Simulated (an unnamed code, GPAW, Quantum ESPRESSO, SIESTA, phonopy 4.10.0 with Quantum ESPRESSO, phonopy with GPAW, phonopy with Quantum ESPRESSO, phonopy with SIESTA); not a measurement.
## Ba3V (Fm-3m): modes at Γ in several programs

Is this structure of Ba3V (Fm-3m) stable at the zone centre, and do the programs agree?

Method: DFT LDA, plane waves, GBRV ultrasoft pseudopotentials (first level), in Quantum ESPRESSO 7.5.

The structure was built from a prototype and need not be the compound's stable phase.

## Step 1: Set-up

Symmetry: Fm-3m, No. 225, cubic system. Conventional cell: a = 9.199 Å, b = 9.199 Å, c = 9.199 Å, α = 90.00°, β = 90.00°, γ = 90.00°. V has 8 Ba at 3.98 Å nearest. Ba has 8 Ba at 3.98 Å nearest. Nearest to Ba lie 4 Ba at 3.98 Å and 4 V at 3.98 Å. Farther neighbours are not listed.

## Step 2: A first look

A cheap run with smearing and empty bands tells whether the crystal has a gap, which sets the smearing width and the k meshes later on.

This step: DFT PBEsol, scalar-relativistic, plane waves, PAW; PAW set soft_1 (unnamed code).

The input, input.yaml:

```yaml
crystal:
  lattice:
    - [-4.59936979, 0.0, 4.59936979]
    - [0.0, 4.59936979, 4.59936979]
    - [-4.59936979, 4.59936979, 0.0]
  atoms:
    - { symbol: V, position: [0.0, 0.0, 0.0] }
    - { symbol: Ba, position: [0.5, 0.5, 0.5] }
    - { symbol: Ba, position: [0.75, 0.75, 0.75] }
    - { symbol: Ba, position: [0.25, 0.25, 0.25] }
kpoints:
  mp_grid: { grid: [4, 4, 4] }
hamiltonian:
  xc: pbesol
  pseudopotentials: { kind: paw, paw: { folder: soft_1 }, xc_functional: pbe }
scf:
  occupations: { method: gaussian, width: 0.1 }
output:
  forces: true
  stress: true
  eigenvalues: true
```

Run with:

```
dft run input.yaml --threads 4 --pin off --max-ram 9216MiB --backend cpu --events-out ev --progress --plain --runs-dir out
```

Numbers of over 12 decimals in the logs are rounded to 6 here.

The program printed:

```text
Engine: dft, aarch64-unknown-linux-gnu
Pseudopotentials: kind: paw
Pseudopotential: V, paw, valence charge 13, recommended cutoff 420 eV (normal), soft_1/V.paw
Pseudopotential: Ba, paw, valence charge 10, recommended cutoff 420 eV (normal), soft_1/Ba.paw
Functional definition: PBEsol
  exchange = pbesol_x
  correlation = pbesol_c
Crystal: 4 atoms, lattice volume = 194.592 Å³
Basis set: ecut = 420 eV, 3839 PW (Γ), exchange–correlation on 90×90×90 points (8 copies of the dense FFT grid, shifted against one another)
Bands: 26, of which v1, the nominal top of the filled ones, is band 22 counted from 1 (21 counted from 0)
Symmetry: 48 space group operations
Space group: Fm-3m (ITA 225), of the structure as read, at distance tolerance 5.8e-5 Å
k-points: 8 of 64
Non-local potential: V, projectors of the file, l = 0: 3, l = 1: 2, l = 2: 3, l = 3: 1
Non-local potential: Ba, projectors of the file, l = 0: 3, l = 1: 2, l = 2: 2, l = 3: 2
[...]
E_smearing   = -0.121057  (= −TS)
  E_closure    = 0.000000  (closes the sum)
  Σ components = -20469.204013   (vs F -20469.204013, Δ=0.00e0)
--- Forces (eV/Å), atoms counted from 1 ---
  atom   1  V      0.00000000     0.00000000     0.00000000
  atom   2  Ba    -0.00000000    -0.00000000     0.00000000
  atom   3  Ba     0.00000000    -0.00000000    -0.00000000
  atom   4  Ba     0.00000000     0.00000000    -0.00000000
  max |Σ_I F_I| component: 2.78e-17 eV/Å
--- Stress (GPa, compression-positive) ---
       -2.890249      -0.000000       0.000000
        0.000000      -2.890249       0.000000
        0.000000      -0.000000      -2.890249
  P = ⅓ Tr σ = -2.8902 GPa (-28.902 kbar)
--- Band table (eV; the first three rows and the last of 8) ---
  k-point 0: bands = [... 18 lower, 5.8826, 6.6683, 6.6683, 6.6683, 6.8395, 6.8395, 6.8395, 7.6650]
  k-point 1: bands = [... 18 lower, 6.1055, 6.2176, 6.5172, 6.6274, 6.6274, 6.8091, 6.8091, 7.7405]
  k-point 2: bands = [... 18 lower, 6.5060, 6.5568, 6.5568, 6.5678, 6.5678, 6.6457, 6.6457, 7.2698]
  k-point 7: bands = [... 18 lower, 5.8139, 6.0233, 6.6763, 6.6786, 6.8050, 6.8050, 7.0197, 7.5915]
[key lines of the parts left out:]
SCF converged after 17 iterations
Free energy (F): -20469.204013 eV
Fermi energy:    6.606041 eV
```

Run time: 1.7 s. Hardware: 4 threads of Arm Neoverse V1, shared host; peak memory 0.51 GiB.

Worked out from the results:

* pressure: -2.890 GPa
* volume per atom: 48.65 Å³
* gap on the k-mesh: 0 eV

No gap opens on this mesh, so smearing is kept; the start stands at -2.9 GPa.

## Step 3: Relaxing the cell, Quantum ESPRESSO LDA

A level has its own equilibrium cell, which is sought here; levels that aren't relaxed below take the first one's cell. Plane waves with GBRV ultrasoft potentials: the basis doesn't move with the atoms and converges with the cutoff.

This step: DFT LDA, plane waves, GBRV ultrasoft pseudopotentials (Quantum ESPRESSO 7.5).

The input, relax.py:

```python
import os
import numpy as np
from ase.io import read, write
from ase.calculators.espresso import Espresso, EspressoProfile
from ase.constraints import FixSymmetry
from ase.optimize import BFGS
from ase.filters import FrechetCellFilter

def calculator(label):
    return Espresso(profile=EspressoProfile(command='mpirun -n 4 pw.x -nk 4', pseudo_dir=os.path.abspath('pseudo')), directory=label,
                    pseudopotentials={'V': 'V.upf', 'Ba': 'Ba.upf'}, kpts=(8, 8, 8),
                    input_data=dict(ecutwfc=54.0, ecutrho=324.0, occupations='smearing', smearing='fd', degauss=0.00735, conv_thr=1e-10,
                                    mixing_beta=0.7, electron_maxstep=200, tprnfor=True, tstress=True, disk_io='none'))

atoms = read('POSCAR')
atoms.set_constraint(FixSymmetry(atoms, symprec=1e-3))
atoms.calc = calculator('relax')
opt = BFGS(FrechetCellFilter(atoms), trajectory='relax.traj')
if not opt.run(fmax=0.002, steps=80):
    raise RuntimeError('relaxation not converged')
print('cell', atoms.cell.cellpar().round(4), 'volume per atom', round(atoms.get_volume() / len(atoms), 4))
```

The input, POSCAR:

```
V  Ba
 1.0000000000000000
    -4.5993697899999999    0.0000000000000000    4.5993697899999999
     0.0000000000000000    4.5993697899999999    4.5993697899999999
    -4.5993697899999999    4.5993697899999999    0.0000000000000000
 V   Ba 
   1   3
Direct
 -0.0000000000000000  0.0000000000000000 -0.0000000000000000
  0.5000000000000000  0.5000000000000000  0.5000000000000000
  0.7500000000000000  0.7500000000000000  0.7500000000000000
  0.2500000000000000  0.2500000000000000  0.2500000000000000
```

Run with:

```
python relax.py
```

The program printed:

```text
[clock times left out]
Step          Energy          fmax
BFGS:    0    -4840.980427        1.070880
BFGS:    1    -4841.028688        1.044842
BFGS:    2    -4841.538737        0.654430
BFGS:    3    -4841.782499        0.147336
BFGS:    4    -4841.791721        0.030973
BFGS:    5    -4841.792407        0.001262
cell [ 5.7931  5.7931  5.7931 60.     60.     60.    ] volume per atom 34.368
```

The steps of the relaxation:

| step | energy less that of the first step (eV) | volume (Å³) |
| --- | --- | --- |
| 1 | 0.0000 | 194.59 |
| 2 | -0.0483 | 192.37 |
| 3 | -0.5583 | 165.58 |
| 4 | -0.8021 | 142.51 |
| 5 | -0.8113 | 136.44 |
| 6 | -0.8120 | 137.47 |

| conventional cell, symmetrised | before | after | change |
| --- | --- | --- | --- |
| a (Å) | 9.199 | 8.193 | -10.9 % |
| b (Å) | 9.199 | 8.193 | -10.9 % |
| c (Å) | 9.199 | 8.193 | -10.9 % |
| volume (Å³/atom) | 48.65 | 34.37 | -29.4 % |

The relaxed structure:

```xyz
4
Lattice="-4.0963 0.0000 4.0963 0.0000 4.0963 4.0963 -4.0963 4.0963 0.0000" Properties=species:S:1:pos:R:3 pbc="T T T"
V     0.0000    0.0000    0.0000
Ba   -4.0963    4.0963    4.0963
Ba   -6.1445    6.1445    6.1445
Ba   -2.0482    2.0482    2.0482
```

Numbers from this step:

* volume per atom: 34.37 Å³

The cutoff is raised for this step, since the stress converges more slowly than the forces and a low one would shrink the cell.

## Step 4: Displaced cells, Quantum ESPRESSO LDA (own cell)

At the zone centre all cells move alike, so single atoms of the unit cell are moved, by 0.01 Å along the few directions that symmetry leaves unlike.

The input, forces.py:

```python
import os
import numpy as np
from ase.io import read, write
from ase.calculators.espresso import Espresso, EspressoProfile
from glob import glob

def calculator(label):
    return Espresso(profile=EspressoProfile(command='mpirun -n 4 pw.x -nk 4', pseudo_dir=os.path.abspath('pseudo')), directory=label,
                    pseudopotentials={'V': 'V.upf', 'Ba': 'Ba.upf'}, kpts=(8, 8, 8),
                    input_data=dict(ecutwfc=40.0, ecutrho=240.0, occupations='smearing', smearing='fd', degauss=0.00735, conv_thr=1e-10,
                                    mixing_beta=0.7, electron_maxstep=200, tprnfor=True, tstress=False, disk_io='none'))

forces = []
for name in sorted(glob('POSCAR-*')):
    atoms = read(name, format='vasp')
    atoms.calc = calculator(name.replace('POSCAR', 'disp'))
    forces.append(atoms.get_forces())
    print(name, 'energy', round(atoms.get_potential_energy(), 6), 'eV  largest force', round(float(abs(forces[-1]).max()), 5), 'eV/A', flush=True)
np.save('forces.npy', np.array(forces))
```

The input, POSCAR:

```
V  Ba
 1.0000000000000000
    -4.0963267999999973    0.0000000000000000    4.0963267999999973
     0.0000000000000000    4.0963267999999982    4.0963267999999973
    -4.0963267999999973    4.0963267999999982    0.0000000000000000
 V   Ba 
   1   3
Direct
 -0.0000000000000000  0.0000000000000000 -0.0000000000000000
  0.5000000000000000  0.5000000000000000  0.5000000000000000
  0.7500000000000000  0.7500000000000000  0.7500000000000000
  0.2500000000000000  0.2500000000000000  0.2500000000000000
```

The input, displace.py:

```python
import phonopy
from phonopy.interface.calculator import read_crystal_structure, write_supercells_with_displacements

cell, info = read_crystal_structure('POSCAR', interface_mode='vasp')
ph = phonopy.Phonopy(cell, supercell_matrix=[1, 1, 1], primitive_matrix='P')
ph.generate_displacements(distance=0.01)
write_supercells_with_displacements('vasp', ph.supercell, ph.supercells_with_displacements)
ph.save('phonopy_disp.yaml')
print(len(ph.supercells_with_displacements), 'displaced supercells of', len(ph.supercell), 'atoms')
```

Run with:

```
python displace.py
python forces.py
```

The program printed:

```text
POSCAR-001 energy -4841.780875 eV  largest force 0.00438 eV/A
POSCAR-002 energy -4841.780755 eV  largest force 0.01438 eV/A
POSCAR-003 energy -4841.780756 eV  largest force 0.01239 eV/A
```

The largest force components lie between 0.0044 and 0.014 eV/Å; forces this small want a tight SCF. The forces are taken at 40 Ry, well under the cutoff of the relaxation, so they carry a larger basis error.

## Step 5: Force constants by phonopy, Quantum ESPRESSO LDA (own cell)

Forces over shifts give the constants, symmetry fills in the rest, and the drift of the forces is removed so that the acoustic modes vanish at Γ.

The input, phonons.py:

```python
import numpy as np
import phonopy

ph = phonopy.load('phonopy_disp.yaml', produce_fc=False, is_nac=False)
f = np.load('forces.npy')
ph.forces = f - f.mean(axis=1, keepdims=True)
ph.produce_force_constants()
ph.symmetrize_force_constants()
ph.run_qpoints([[0, 0, 0]])
print('THz', np.round(ph.qpoints.frequencies[0], 3))
ph.set_irreps([0, 0, 0], degeneracy_tolerance=0.05)
ph.show_irreps()
```

Run with:

```
python phonons.py
```

The program printed:

```text
THz [-0.    -0.     0.     1.683  1.683  1.683  1.913  1.913  1.913  2.517
  2.517  2.517]

-------------------------------
  Irreducible representations
-------------------------------
q-point: [0. 0. 0.]
Point group: m-3m
Point group at q-point: m-3m

Original rotation matrices:

     1         2         3         4         5         6
 --------  --------  --------  --------  --------  --------
  1  0  0  -1  0  0   1  1  1  -1 -1 -1   0  1  0   0 -1  0
  0  1  0   0 -1  0   0  0 -1   0  0  1   1  0  0  -1  0  0
  0  0  1   0  0 -1  -1  0  0   1  0  0  -1 -1 -1   1  1  1

     7         8         9        10        11        12
 --------  --------  --------  --------  --------  --------
  0  0 -1   0  0  1   0  0  1   0  0 -1  -1  0  0   1  0  0
  1  1  1  -1 -1 -1  -1 -1 -1   1  1  1   0 -1  0   0  1  0
  0 -1  0   0  1  0   1  0  0  -1  0  0   1  1  1  -1 -1 -1

    13        14        15        16        17        18
 --------  --------  --------  --------  --------  --------
 -1 -1 -1   1  1  1   0 -1  0   0  1  0   0  0  1   0  0 -1
  0  0  1   0  0 -1  -1  0  0   1  0  0   0  1  0   0 -1  0
  0  1  0   0 -1  0   0  0 -1   0  0  1  -1 -1 -1   1  1  1

    19        20        21        22        23        24
 --------  --------  --------  --------  --------  --------
 -1  0  0   1  0  0  -1 -1 -1   1  1  1   0 -1  0   0  1  0
  0  0 -1   0  0  1   1  0  0  -1  0  0   1  1  1  -1 -1 -1
  0 -1  0   0  1  0   0  0  1   0  0 -1  -1  0  0   1  0  0

    25        26        27        28        29        30
 --------  --------  --------  --------  --------  --------
  1  0  0  -1  0  0   1  1  1  -1 -1 -1   0  1  0   0 -1  0
 -1 -1 -1   1  1  1   0 -1  0   0  1  0   0  0  1   0  0 -1
  0  1  0   0 -1  0   0  0 -1   0  0  1   1  0  0  -1  0  0

    31        32        33        34        35        36
 --------  --------  --------  --------  --------  --------
  0  0 -1   0  0  1  -1 -1 -1   1  1  1   0 -1  0   0  1  0
[...]
37        38        39        40        41        42
 --------  --------  --------  --------  --------  --------
[...]
43        44        45        46        47        48
 --------  --------  --------  --------  --------  --------
[...]
Transformation matrix:

-0.500  0.000 -0.500
 0.000  0.500  0.500
 0.500  0.500  0.000

Rotation matrices after transformation matrix:

     E         i        C4        S4       C4^2       sgh
 --------  --------  --------  --------  --------  --------
[...]
C4        S4       C4^2       sgh       C2        sgd
 --------  --------  --------  --------  --------  --------
[...]
C4^2       sgh       C2        sgd       C3        S6
 --------  --------  --------  --------  --------  --------
[...]
C2        sgd       C3        S6        C4        S4
 --------  --------  --------  --------  --------  --------
[...]
C3        S6        C2        sgd       C3        S6
 --------  --------  --------  --------  --------  --------
[...]
C4        S4        C3        S6        C4        S4
 --------  --------  --------  --------  --------  --------
[...]
0  1  0   0 -1  0   0  0  1   0  0 -1   0  0  1   0  0 -1
  1  0  0  -1  0  0   1  0  0  -1  0  0   0 -1  0   0  1  0

    C3        S6        C2        sgd       C3        S6
 --------  --------  --------  --------  --------  --------
  0 -1  0   0  1  0  -1  0  0   1  0  0   0 -1  0   0  1  0
  0  0  1   0  0 -1   0  0  1   0  0 -1   0  0 -1   0  0  1
 -1  0  0   1  0  0   0  1  0   0 -1  0   1  0  0  -1  0  0

    C2        sgd       C3        S6        C4        S4
 --------  --------  --------  --------  --------  --------
 -1  0  0   1  0  0   0  1  0   0 -1  0   1  0  0  -1  0  0
  0  0 -1   0  0  1   0  0 -1   0  0  1   0  0 -1   0  0  1
  0 -1  0   0  1  0  -1  0  0   1  0  0   0  1  0   0 -1  0

Character table:

  1 (  -0.000): T1u
    ( 3,   0.0) ( 3, 180.0) ( 1,   0.0) ( 1, 180.0) ( 1, 180.0) ( 1,   0.0)
    ( 1,   0.0) ( 1, 180.0) ( 1, 180.0) ( 1,   0.0) ( 1, 180.0) ( 1,   0.0)
    ( 1, 180.0) ( 1,   0.0) ( 1, 180.0) ( 1,   0.0) ( 0,   0.0) ( 0,   0.0)
    ( 1, 180.0) ( 1,   0.0) ( 0,   0.0) ( 0,   0.0) ( 1,   0.0) ( 1, 180.0)
    ( 0,   0.0) ( 0,   0.0) ( 1, 180.0) ( 1,   0.0) ( 0,   0.0) ( 0,   0.0)
    ( 1,   0.0) ( 1, 180.0) ( 0,   0.0) ( 0,   0.0) ( 1,   0.0) ( 1, 180.0)
    ( 0,   0.0) ( 0,   0.0) ( 1, 180.0) ( 1,   0.0) ( 0,   0.0) ( 0,   0.0)
    ( 1, 180.0) ( 1,   0.0) ( 0,   0.0) ( 0,   0.0) ( 1,   0.0) ( 1, 180.0)

  4 (   1.683): T1u
    ( 3,   0.0) ( 3, 180.0) ( 1,   0.0) ( 1, 180.0) ( 1, 180.0) ( 1,   0.0)
    ( 1,   0.0) ( 1, 180.0) ( 1, 180.0) ( 1,   0.0) ( 1, 180.0) ( 1,   0.0)
    ( 1, 180.0) ( 1,   0.0) ( 1, 180.0) ( 1,   0.0) ( 0,   0.0) ( 0,   0.0)
    ( 1, 180.0) ( 1,   0.0) ( 0,   0.0) ( 0,   0.0) ( 1,   0.0) ( 1, 180.0)
    ( 0,   0.0) ( 0,   0.0) ( 1, 180.0) ( 1,   0.0) ( 0,   0.0) ( 0,   0.0)
    ( 1,   0.0) ( 1, 180.0) ( 0,   0.0) ( 0,   0.0) ( 1,   0.0) ( 1, 180.0)
    ( 0,   0.0) ( 0,   0.0) ( 1, 180.0) ( 1,   0.0) ( 0,   0.0) ( 0,   0.0)
    ( 1, 180.0) ( 1,   0.0) ( 0,   0.0) ( 0,   0.0) ( 1,   0.0) ( 1, 180.0)

  7 (   1.913): T2g
[...]
10 (   2.517): T1u
    ( 3,   0.0) ( 3, 180.0) ( 1,   0.0) ( 1, 180.0) ( 1, 180.0) ( 1,   0.0)
    ( 1,   0.0) ( 1, 180.0) ( 1, 180.0) ( 1,   0.0) ( 1, 180.0) ( 1,   0.0)
    ( 1, 180.0) ( 1,   0.0) ( 1, 180.0) ( 1,   0.0) ( 0,   0.0) ( 0,   0.0)
    ( 1, 180.0) ( 1,   0.0) ( 0,   0.0) ( 0,   0.0) ( 1,   0.0) ( 1, 180.0)
    ( 0,   0.0) ( 0,   0.0) ( 1, 180.0) ( 1,   0.0) ( 0,   0.0) ( 0,   0.0)
    ( 1,   0.0) ( 1, 180.0) ( 0,   0.0) ( 0,   0.0) ( 1,   0.0) ( 1, 180.0)
    ( 0,   0.0) ( 0,   0.0) ( 1, 180.0) ( 1,   0.0) ( 0,   0.0) ( 0,   0.0)
    ( 1, 180.0) ( 1,   0.0) ( 0,   0.0) ( 0,   0.0) ( 1,   0.0) ( 1, 180.0)
```

Numbers from this step:

```
highest optical zone-centre mode (no LO-TO term) : 83.95 cm⁻¹
lowest optical zone-centre mode                  : 56.14 cm⁻¹
```

No LO-TO term; unit eigenvectors of the mass-weighted matrix. Modes at Γ, with each element's share of the kinetic energy:

| mode | frequency (cm⁻¹) | symmetry | V % | Ba % |
| --- | --- | --- | --- | --- |
| 1 | 0.0 | T1u | 11 | 89 |
| 2 | 0.0 | T1u | 11 | 89 |
| 3 | 0.0 | T1u | 11 | 89 |
| 4 | 56.1 | T1u | 76 | 24 |
| 5 | 56.1 | T1u | 76 | 24 |
| 6 | 56.1 | T1u | 76 | 24 |
| 7 | 63.8 | T2g | 0 | 100 |
| 8 | 63.8 | T2g | 0 | 100 |
| 9 | 63.8 | T2g | 0 | 100 |
| 10 | 84.0 | T1u | 13 | 87 |
| 11 | 84.0 | T1u | 13 | 87 |
| 12 | 84.0 | T1u | 13 | 87 |

Displacements in mode 6 (56.1 cm⁻¹), the largest set to 1:
```
V1   1.00  0.00  0.00
Ba2 -0.34  0.00  0.00
Ba3 -0.01  0.00  0.00
Ba4 -0.01  0.00  0.00
```

Displacements in mode 12 (84.0 cm⁻¹), the largest set to 1:
```
V1   0.00  0.14  0.87
Ba2  0.00  0.16  1.00
Ba3  0.00 -0.11 -0.66
Ba4  0.00 -0.11 -0.66
```

The lowest optical mode at Γ lies at 56 cm⁻¹.

## Step 6: Forces on displaced atoms, GPAW LDA

Plane waves don't move with the atoms and converge with the cutoff; the PAW setups add fixed atomic parts.

This step: DFT LDA, scalar-relativistic, plane waves, GPAW PAW setups (GPAW 26.7.0).

The input, forces.py:

```python
import os
import numpy as np
from ase.io import read, write
from gpaw import GPAW, PW, FermiDirac
from glob import glob
from ase.parallel import parprint, world

def calculator(label):
    return GPAW(mode=PW(500), xc='LDA', kpts={'size': (10, 10, 10), 'gamma': True}, occupations=FermiDirac(0.1),
                convergence={'forces': 1e-4, 'density': 1e-7}, maxiter=200, txt=label + '.txt')

forces = []
for name in sorted(glob('POSCAR-*')):
    atoms = read(name, format='vasp')
    atoms.calc = calculator(name.replace('POSCAR', 'disp'))
    forces.append(atoms.get_forces())
    parprint(name, 'energy', round(atoms.get_potential_energy(), 6), 'eV  largest force', round(float(abs(forces[-1]).max()), 5), 'eV/A', flush=True)
if world.rank == 0:
    np.save('forces.npy', np.array(forces))
```

POSCAR is that of step 4.

displace.py is that of step 4.

Run with:

```
python displace.py
mpirun -n 4 gpaw python forces.py
```

The program printed:

```text
POSCAR-001 energy -12.431228 eV  largest force 0.00495 eV/A
POSCAR-002 energy -12.431151 eV  largest force 0.01474 eV/A
POSCAR-003 energy -12.431176 eV  largest force 0.01302 eV/A
```

Worked out from the results:

- net force left over, by displaced cell: 0, 0, 0 eV/Å

The largest force components lie between 0.0050 and 0.015 eV/Å; forces this small want a tight SCF.

[end of part 1 of 3]

[Host names and launcher messages were left out of these logs when they were recorded.]

[Logs are printed without paths, hosts, clocks, repeated set-up lines and the standing remarks that a program may print on its own settings, such as how far it seeks lower states.]

[Hosts, paths, dates, database ids (printed as entryN), source tags and the programs' standing remarks are cut or masked in the printed files.]
